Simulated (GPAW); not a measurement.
## Sr(100): dipole along the normal against field, fitted and tested on a withheld row

System: Sr(100), 8 Sr in the cell. Cell as run: a = 4.299, b = 4.299, c = 35.280 Å, angles 90.0, 90.0, 90.0°, 8 atoms. From the study “A 8-layer slab of Sr(100) in an electric field”.

Method: GPAW, PAW setups; slab in vacuum, relaxation; induced dipole against applied field (GPAW 26.7.0). Settings shared by all rows: cutoff 400 eV. The in-plane lattice was kept as typed, which isn't the functional's own and leaves some strain; spin-orbit coupling and temperature are left out.

Computed values, one withheld:

| field (V/Å) | dipole along the normal (e·Å) |
| --- | --- |
| -0.2 | ? |
| -0.1 | -0.270 |
| -0.05 | -0.135 |
| 0 | 0.001 |
| 0.05 | 0.136 |
| 0.1 | 0.272 |
| 0.2 | 0.544 |
| 0.3 | 0.816 |

What dipole along the normal should the row at field = -0.2 V/Å hold? Fit a suitable law to the other rows.

**Law.** In a weak field the induced dipole is proportional to the field, so the points should lie on a straight line whose intercept is the permanent dipole. In symbols, p = c0 + c1 F, with dipole along the normal in e·Å.

**Fit.** Least squares on 7 rows: the means are 0.0714286 for F and 0.194857 for the value; the sums about the means are Sxx = 0.119286 and Sxy = 0.323921. So c1 = Sxy/Sxx = 2.71551 and c0 = 0.194857 − c1 × 0.0714286 = 8.9222e-4.

| field (V/Å) | computed | fit | computed − fit |
| --- | --- | --- | --- |
| -0.1 | -0.270 | -0.2707 | 0.0007 |
| -0.05 | -0.135 | -0.1349 | -0.0001 |
| 0 | 0.001 | 0.0009 | 0.0001 |
| 0.05 | 0.136 | 0.1367 | -0.0007 |
| 0.1 | 0.272 | 0.2724 | -0.0004 |
| 0.2 | 0.544 | 0.5440 | 0.0000 |
| 0.3 | 0.816 | 0.8155 | 0.0005 |

The slope, 2.72 e Å²/V, is the response of the cell; times 14.40 eV Å it is a polarisability volume α of 39.1 Å³. Over the cell's area of 18.48 Å², 4πα/A = 26.6 Å, which in a slab model is d (1 − 1/ε).

**Prediction.** At field = -0.2 V/Å the law predicts -0.5422 e·Å. The computed value is -0.542 e·Å, within one unit of its last digit of the prediction. The row lies beyond the fitted rows, so this is an extrapolation. The miss is of the size of the rounding of the printed values.

Measured cost of this study's runs, whether or not they are used above (GPAW, whole script, PBE, Sr, 8 atoms, k-mesh 7×7, cutoff 400 eV): 8 runs, 4.7 to 8.8 min each, on 1 thread of Intel Xeon Platinum 8488C (Sapphire Rapids), shared host.

[Hosts, paths, dates, database ids (printed as entryN), source tags and the programs' standing remarks are cut or masked in the printed files.]
